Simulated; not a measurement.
# Simulated STM of Co monolayer on Ir(100), started antiferromagnetic, part 3 of 3

Wanted: filled- and empty-state images of Co monolayer on Ir(100), started antiferromagnetic.

Plane-wave DFT, PBE, built-in PAW (the session's first sound run).

So far. Step 2 (Relaxation): The work function of the upper face is 4.57 eV.

In doubt: warnings of the run leave room for a lower electronic state (steps 3, 5), so energies may not be the lowest and differences between runs may mislead.

## Step 3: Images and spectra (continued)

Level of this step: plane-wave DFT, PBE, built-in PAW; Tersoff-Hamann images.

Projected DOS per atom over height of the atomic layer and energy from the Fermi level. Layers: Ir2 Ir2 Ir2 Ir2 Co2 from below.

Values in states/eV, 22 rows by 5 columns, each cell a mean:
```
0.15 0.19 0.20 0.22 0.17
0.17 0.23 0.20 0.25 0.16
0.20 0.27 0.20 0.31 0.19
0.20 0.24 0.23 0.25 0.19
0.26 0.27 0.26 0.23 0.23
0.36 0.30 0.32 0.29 0.25
0.57 0.56 0.54 0.44 0.28
1.41 1.64 1.56 1.21 0.88
1.25 1.18 1.24 1.43 2.00
1.44 1.05 0.83 1.18 2.82
1.59 1.06 0.78 0.88 2.81
1.92 1.10 1.04 0.80 1.66
1.66 0.83 1.16 0.88 2.14
1.51 0.94 1.13 0.89 3.72
1.65 0.87 1.03 0.81 2.44
2.02 0.98 0.97 1.08 1.57
1.19 0.85 0.96 1.28 1.20
1.48 1.38 1.79 1.30 0.92
1.54 1.53 1.85 1.53 1.00
1.07 1.07 1.29 1.43 0.62
0.76 1.02 1.05 1.28 0.33
1.04 1.18 0.97 1.49 0.47
```
Columns: height of the atomic layer (Å) from 8.5 to 16.0 (not evenly spaced); rows upwards: energy from the Fermi level (eV) from -4.97 to 3.92.

Spin density in the ca plane at fractional y = 0.000, with atoms of Ir and Co within 0.2 Å of it.

Ten even steps from '0' (0.0 e/Å³) to '9' (3.2 e/Å³), each cell a mean:
```
00000000000000000000000155100000000000000000
00000000000000000000000000000000000000000000
00000000000000000000000000000000000000000000
00000000000000000000000000000000000000000000
00000000000000000000000000000000000000000000
00000000000000000000000000000000000000000000
00000000000000000000000000000000000000000000
00000000000000000000000000000000000000000000
00000000000000000000000011000000000000000000
00000000000000000000000199100000000000000000
```
Columns run along c (16.0 Å, from fractional 0.29 to 0.94 of the cell), rows up along a (3.8 Å). Atoms in or near the plane, at fractional coordinates: Ir at (0.35, 0.00), Ir at (0.42, 0.50), Ir at (0.50, 0.00), Ir at (0.58, 0.50), Co at (0.65, 0.00).

Band density in the ca plane at fractional y = 0.000, with atoms of Ir and Co within 0.2 Å of it.

Ten steps, logarithmic in the rise over the least value, from '0' (0.00 Å⁻³) to '9' (0.46 Å⁻³), each cell a mean:
```
01233321000012222100003688641000000000000000
01123210000001221000000133111000000000000000
00011000111000000002210011000000000000000000
00000001222100000023332000000000000000000000
00000002322310000134333100000000000000000000
00000002222210000133333100000000000000000000
00000000122100000012321000000000000000000000
00112100000000110001110022100000000000000000
01223210000001221000002355321000000000000000
12333331000012223100014799742000000000000000
```
Columns run along c (16.0 Å, from fractional 0.29 to 0.94 of the cell), rows up along a (3.8 Å). Atoms in or near the plane, at fractional coordinates: Ir at (0.35, 0.00), Ir at (0.42, 0.50), Ir at (0.50, 0.00), Ir at (0.58, 0.50), Co at (0.65, 0.00).

Band density in the ca plane at fractional y = 0.000, with atoms of Ir and Co within 0.2 Å of it.

Ten steps, logarithmic in the rise over the least value, from '0' (0.0 Å⁻³) to '9' (2.7 Å⁻³), each cell a mean:
```
12334431000012332100002588631000000000000000
01233310000001221000000244211000000000000000
00111100122100110012210011100000000000000000
00000001233210000023332000000000000000000000
00000013333320000133333100000000000000000000
00000002333310000123332100000000000000000000
00000001232100000012321000000000000000000000
01122200011001221001110122110000000000000000
12334321000012332100001366421000000000000000
12444441000013333200003799742000000000000000
```
Columns run along c (16.0 Å, from fractional 0.29 to 0.94 of the cell), rows up along a (3.8 Å). Atoms in or near the plane, at fractional coordinates: Ir at (0.35, 0.00), Ir at (0.42, 0.50), Ir at (0.50, 0.00), Ir at (0.58, 0.50), Co at (0.65, 0.00).

By hand: a state at energy E under a flat barrier decays with κ = 0.512 √(barrier in eV) Å⁻¹. For the window at +0.05 V the mean barrier is 4.64 − (+0.03) = 4.61 eV, so κ = 1.10 Å⁻¹ for states at the zone centre; the fit gives 1.25 Å⁻¹. It is larger, as for states with momentum along the surface, which decay faster.

Over the biases and setpoints the corrugation runs from 0.0075 to 0.21 Å.

## Step 4: Varying the input

A run with a changed input: it repeats the earlier run that gave the images with kpoints.mp_grid.grid from [16, 16, 1] to [4, 4, 1]; its output block differs too.

Contents of input.yaml:

```yaml
crystal:
  lattice:
    - [3.84, 0.0, 0.0]
    - [0.0, 3.84, 0.0]
    - [0.0, 0.0, 24.5574468085]
  atoms:
    - { symbol: Ir, position: [0.0, 0.0, 0.3461271877] }
    - { symbol: Ir, position: [0.5, 0.5, 0.3461271877] }
    - { symbol: Ir, position: [0.0, 0.5, 0.4243112112] }
    - { symbol: Ir, position: [0.5, 0.0, 0.4243112112] }
    - { symbol: Ir, position: [0.0, 0.0, 0.5034613106] }
    - { symbol: Ir, position: [0.5, 0.5, 0.5034613112] }
    - { symbol: Ir, position: [0.0, 0.5, 0.5842442738] }
    - { symbol: Ir, position: [0.5, 0.0, 0.5842442738] }
    - { symbol: Co, position: [0.0, 0.0, 0.6503502399], spin: 3.0 }
    - { symbol: Co, position: [0.5, 0.5, 0.6503502412], spin: -3.0 }
magnetization:
  spin_polarized: true
kpoints:
  mp_grid: { grid: [4, 4, 1] }
hamiltonian:
  xc: pbe
scf:
  occupations: { method: fermi_dirac, width: 0.05 }
  convergence: { dr2_threshold: 1.0e-09 }
  n_extra_bands: 22
efield:
  axis: 3
  dipole_correction: true
  ramp_position: 0.97
  ramp_width: 0.06
output:
  band_densities: [{ e_range: [-0.4, 0] }, { e_range: [0, 0.4] }]
  write_potential: true
  write_density: true
  volumetric_format: npy
```

Launch:

```
> dft run input.yaml --threads 4 --pin off --max-ram 6144MiB --backend cpu --events-out ev --progress --plain --runs-dir out
```

Numbers of over 12 decimals in the logs are rounded to 6 here.

Output:

```text
[...]
Crystal: 10 atoms, lattice volume = 362.114 Å³
Basis set: ecut = 420 eV, 7099 PW (Γ)
Bands: 107, of which v1, the nominal top of the filled ones, is band 85 counted from 1 (84 counted from 0)
Symmetry: 8 space group operations
k-points: 6 of 16
[...]
Starting moments: Σ|m| = 6 μB on 2 of 10 sites
[...]
SCF iter   1: F=—  HF=-105729.649440 eV  |F-HF|=—  |Δ(HF+E_count)|=         —  Δρ=2.67e-2 (↑2.67e-2 ↓2.67e-2)  dr2=8.30e0  dr2_m=1.48e0  M=-0.001 μB ∫|m|=4.905 μB  β_m=0.30  ethr=3.10e-3  p=0.000 e·Å  D=8.42e-7 V/Å  ΔV_dip=-0.00 eV  dr2_dipole=6.26e-1  V_vac-E_F(+/−)=6.56/6.56 eV  ⟨swp⟩=8.0  Hψ=5736  notcnv=0  defer=34
[...]
SCF iter  23: F=-105729.224506 eV  HF=-105729.224506 eV  |F-HF|=1.54e-9  |Δ(HF+E_count)|=  2.47e-10  Δρ=2.60e-7 (↑8.79e-8 ↓2.60e-7)  dr2=9.31e-10  dr2_m=5.23e-11  M=-0.000 μB ∫|m|=3.540 μB  ethr=1.00e-12  p=0.070 e·Å  D=3.49e-2 V/Å  ΔV_dip=-0.86 eV  dr2_dipole=2.68e-10  V_vac-E_F(+/−)=4.65/5.51 eV  ⟨swp⟩=2.3  Hψ=3169  notcnv=0
SCF 1 converged in 23 iterations: F = -105729.224506 eV  dr2 = 9.31e-10
[...]
SCF converged after 23 iterations
Magnetization: -0.0000 μB (85.0000 up, 85.0000 down)
Absolute magnetization: 3.5449 μB (∫|ρ↑−ρ↓|, with the PAW one-centre terms)
[...]
Per-site moments (μB) at R_I (Å): [(0.074112, 1.120057), (-0.074114, 1.120057), (-4.099373080494558e-7, 1.120057), (-4.099373080210757e-7, 1.120057), (-0.095799, 1.120057), (0.095799, 1.120057), (-2.3704657830743852e-6, 1.037157), (-2.3704657831187554e-6, 1.037157), (1.410175, 1.037157), (-1.410190, 1.037157)]
Free energy (F): -105729.224506 eV
[...]
Internal energy: -105729.089044 eV  (E = F + TS)
E sigma→0 (E₀):  -105729.156775 eV
Entropy (-TS):   -0.135461 eV (-13.546 meV/atom)
Fermi energy:    6.050309 eV
Dipole field:    D = 0.034892 V/Å  (p = 0.069826 e·Å, saw-weighted, corrected)
Work function:   Φ+ = 4.6521 eV   Φ− = 5.5090 eV
[...]
--- Band table (eV; the first three rows and the last of 12) ---
  k-point 0 ↑: bands = [... 81 lower, 6.1691, 6.4331, 6.4331, 6.4828, 6.4992, 6.7064, 6.7577, 6.9514, ... 18 higher]
  k-point 1 ↑: bands = [... 81 lower, 5.7119, 5.8529, 6.0022, 6.0803, 6.1095, 6.2234, 6.2245, 6.3304, ... 18 higher]
  k-point 2 ↑: bands = [... 81 lower, 4.8935, 5.0416, 5.1313, 5.4709, 5.5187, 5.6842, 5.9603, 6.0056, ... 18 higher]
  k-point 5 ↓: bands = [... 81 lower, 6.0872, 6.0893, 6.0893, 6.1444, 6.1974, 6.2765, 6.2765, 6.5973, ... 18 higher]
--- Band densities, each state counted as filled ---
  window                                       electrons  max residual (eV)  cut levels
  e_range: [-0.4, 0]                 2.687500 + 2.687500             2.5e-6           0
  e_range: [0, 0.4]                  3.125000 + 3.125000             1.2e-5           0
```

The job ended after 19 s (4 threads of Intel Xeon Platinum 8488C (Sapphire Rapids), shared host; peak memory 1.3 GiB).

| quantity | this run | earlier run | difference |
| --- | --- | --- | --- |
| work function, upper face (eV) | 4.652 | 4.639 | 0.013 |
| work function, lower face (eV) | 5.509 | 5.548 | -0.039 |
| dipole along the normal (e·Å) | 0.06983 | 0.07408 | -0.0043 |
| total moment (μB) | -2.12e-5 | -1.34e-4 | 1.1e-4 |
| decay constant at -0.4 V (Å⁻¹) | 1.184 | 1.163 | 0.021 |
| corrugation at -0.4 V, setpoint from 3 Å (Å) | 0.1576 | 0.1397 | 0.018 |
| corrugation at -0.4 V, setpoint from 3 Å, polarised tip (Å) | 0.1673 | 0.1442 | 0.023 |
| decay constant at +0.4 V (Å⁻¹) | 1.114 | 1.116 | -0.0021 |
| corrugation at +0.4 V, setpoint from 3 Å (Å) | 0.05094 | 0.1036 | -0.053 |

What moves beyond 0.01 in its unit (for the dipole 0.5 % and 5e-5 e·Å, for corrugations under 0.1 Å a tenth of their size): dipole along the normal (-0.00425 e·Å), corrugation at +0.4 V, setpoint from 3 Å (-0.0527 Å), work function, lower face (-0.039 eV), corrugation at -0.4 V, setpoint from 3 Å, polarised tip (+0.0231 Å) and decay constant at -0.4 V (+0.0213 Å⁻¹), among others.

The change shows in the results, which are not taken further.

## Step 5: The same run with other settings

Another changed input: it repeats the earlier run that gave the images with efield.dipole_correction from true to false and efield.amplitude to 0.1; its output block differs too.

Changes to input.yaml since step 4:

```diff
@@ -19,3 +19,3 @@
 kpoints:
-  mp_grid: { grid: [4, 4, 1] }
+  mp_grid: { grid: [16, 16, 1] }
 hamiltonian:
@@ -28,5 +28,6 @@
   axis: 3
-  dipole_correction: true
+  dipole_correction: false
   ramp_position: 0.97
   ramp_width: 0.06
+  amplitude: 0.1
 output:
```

Output:

```text
[...]
Crystal: 10 atoms, lattice volume = 362.114 Å³
Basis set: ecut = 420 eV, 7099 PW (Γ)
Bands: 107, of which v1, the nominal top of the filled ones, is band 85 counted from 1 (84 counted from 0)
Symmetry: 8 space group operations
k-points: 45 of 256
[...]
Starting moments: Σ|m| = 6 μB on 2 of 10 sites
[...]
SCF iter   1: F=—  HF=-105730.627243 eV  |F-HF|=—  |Δ(HF+E_count)|=         —  Δρ=2.63e-2 (↑2.63e-2 ↓2.63e-2)  dr2=4.14e1  dr2_m=9.68e-1  M=-0.002 μB ∫|m|=5.058 μB  β_m=0.30  ethr=3.10e-3  p=0.000 e·Å  V_vac-E_F(+/−)=7.76/5.53 eV  ⟨swp⟩=8.0  Hψ=43004  notcnv=0  defer=175
[...]
SCF iter  19: F=-105729.426409 eV  HF=-105729.426409 eV  |F-HF|=2.91e-10  |Δ(HF+E_count)|=  8.73e-10  Δρ=1.40e-7 (↑1.37e-7 ↓1.40e-7)  dr2=3.23e-10  dr2_m=2.56e-11  M=-0.000 μB ∫|m|=3.240 μB  ethr=1.00e-12  p=0.291 e·Å  V_vac-E_F(+/−)=5.98/4.05 eV  ⟨swp⟩=12.7  Hψ=42097  notcnv=0
SCF 1 converged in 19 iterations: F = -105729.426409 eV  dr2 = 3.23e-10
[...]
SCF converged after 19 iterations
Magnetization: -0.0000 μB (85.0000 up, 85.0000 down)
Absolute magnetization: 3.2460 μB (∫|ρ↑−ρ↓|, with the PAW one-centre terms)
[...]
Per-site moments (μB) at R_I (Å): [(0.015971, 1.120057), (-0.015970, 1.120057), (4.6714913049018016e-7, 1.120057), (4.671491304386375e-7, 1.120057), (-0.061090, 1.120057), (0.061089, 1.120057), (-3.5555147466137016e-6, 1.037157), (-3.5555147468664952e-6, 1.037157), (1.373057, 1.037157), (-1.373081, 1.037157)]
Free energy (F): -105729.426409 eV
[...]
Internal energy: -105729.307100 eV  (E = F + TS)
E sigma→0 (E₀):  -105729.366754 eV
Entropy (-TS):   -0.119310 eV (-11.931 meV/atom)
Fermi energy:    6.006440 eV
Dipole field:    D = 0.145315 V/Å  (p = 0.290801 e·Å, saw-weighted)
Work function:   not extracted (applied field tilts the vacuum); planar V_es + V_field profile in the machine report
[...]
--- Band table (eV; the first three rows and the last of 90) ---
  k-point 0 ↑: bands = [... 81 lower, 6.1724, 6.3795, 6.3795, 6.4984, 6.5210, 6.6998, 6.7488, 6.9871, ... 18 higher]
  k-point 1 ↑: bands = [... 81 lower, 6.1528, 6.1599, 6.3964, 6.4723, 6.5187, 6.5946, 6.6938, 6.9555, ... 18 higher]
  k-point 2 ↑: bands = [... 81 lower, 6.0962, 6.1398, 6.3014, 6.3512, 6.4541, 6.4690, 6.6110, 6.7480, ... 18 higher]
  k-point 44 ↓: bands = [... 81 lower, 6.1205, 6.1236, 6.1236, 6.1539, 6.1785, 6.2273, 6.2273, 6.6356, ... 18 higher]
--- Band densities, each state counted as filled ---
  window                                       electrons  max residual (eV)  cut levels
  e_range: [-0.4, 0]                 2.859375 + 2.859375             4.0e-6           0
  e_range: [0, 0.4]                  3.113281 + 3.113281             1.5e-5           0
```

Run time: 2 min. Hardware: 4 threads; peak memory 3.7 GiB; 8 min of CPU time.

| quantity | this run | earlier run | difference |
| --- | --- | --- | --- |
| dipole along the normal (e·Å) | 0.2908 | 0.07408 | 0.22 |
| total moment (μB) | -3.30e-5 | -1.34e-4 | 1.0e-4 |
| decay constant at -0.4 V (Å⁻¹) | 1.241 | 1.163 | 0.079 |
| corrugation at -0.4 V, setpoint from 3 Å (Å) | 0.1365 | 0.1397 | -0.0032 |
| corrugation at -0.4 V, setpoint from 3 Å, polarised tip (Å) | 0.1421 | 0.1442 | -0.0021 |
| decay constant at +0.4 V (Å⁻¹) | 1.200 | 1.116 | 0.084 |
| corrugation at +0.4 V, setpoint from 3 Å (Å) | 0.1033 | 0.1036 | -3.0e-4 |

The applied field differs between the two, so the dipoles differ in any case.

With the dipole correction off, the periodic images add a field of their own to the typed one.

Besides the dipole, what moves beyond 0.01 in its unit (for the dipole 0.5 % and 5e-5 e·Å, for corrugations under 0.1 Å a tenth of their size): decay constant at +0.4 V (+0.0839 Å⁻¹) and decay constant at -0.4 V (+0.0787 Å⁻¹).

These numbers are not those of the isolated slab.

## Step 6: What came out

```json
{
  "work function": "4.64 eV",
  "filled states, sample bias -0.05 V, setpoint the mean density at 3 Å": "corrugation 0.21 Å, highest over Co",
  "filled states, sample bias -0.05 V, setpoint the mean density at 5 Å": "corrugation 0.024 Å, highest over Co",
  "filled states, sample bias -0.4 V, setpoint the mean density at 3 Å": "corrugation 0.14 Å, highest over Co",
  "filled states, sample bias -0.4 V, setpoint the mean density at 5 Å": "corrugation 0.017 Å, highest over Co",
  "filled states, sample bias -1.2 V, setpoint the mean density at 3 Å": "corrugation 0.092 Å, highest over Co",
  "filled states, sample bias -1.2 V, setpoint the mean density at 5 Å": "corrugation 0.011 Å, highest over Co",
  "empty states, sample bias +0.05 V, setpoint the mean density at 3 Å": "corrugation 0.21 Å, highest over Co",
  "empty states, sample bias +0.05 V, setpoint the mean density at 5 Å": "corrugation 0.041 Å, highest over Co",
  "empty states, sample bias +0.4 V, setpoint the mean density at 3 Å": "corrugation 0.10 Å, highest over Co",
  "empty states, sample bias +0.4 V, setpoint the mean density at 5 Å": "corrugation 0.012 Å, highest over Co",
  "empty states, sample bias +1.2 V, setpoint the mean density at 3 Å": "corrugation 0.079 Å, highest over Co",
  "empty states, sample bias +1.2 V, setpoint the mean density at 5 Å": "corrugation 0.0075 Å, too flat to name a site"
}
```

In words: The bright spots lie over Co in the filled states and over Co in the empty states, with corrugations from 0.0075 to 0.21 Å. Between 3 and 5 Å the density falls as exp(−2κz) with κ from 1.07 to 1.25 Å⁻¹, so the current drops by a factor of 8.5 to 12 per ångström. A spin-polarised tip changes the corrugation; over all biases run the largest change is from 0.21 to 0.27 Å. Atoms of opposite moment, alike to a plain tip, then look different. Windows of 0.1 eV or less hold few states of the mesh, so their images are sensitive to sampling. The Tersoff-Hamann model takes an s-wave tip and leaves out forces between tip and sample. The in-plane cell was held at the value typed in, not relaxed. The program found another magnetic order that lies lower in at least one run, so the order shown is not the ground state. Spin-orbit coupling is left out, which matters for the bands of elements this heavy. The program flags that a lower electronic or magnetic state may exist in some of these runs, so differences between them are in doubt.

[Logs are printed without paths, hosts, clocks, repeated set-up lines and the standing remarks that a program may print on its own settings, such as how far it seeks lower states.]

[Hosts, paths, dates, database ids (printed as entryN), source tags and the programs' standing remarks are cut or masked in the printed files.]
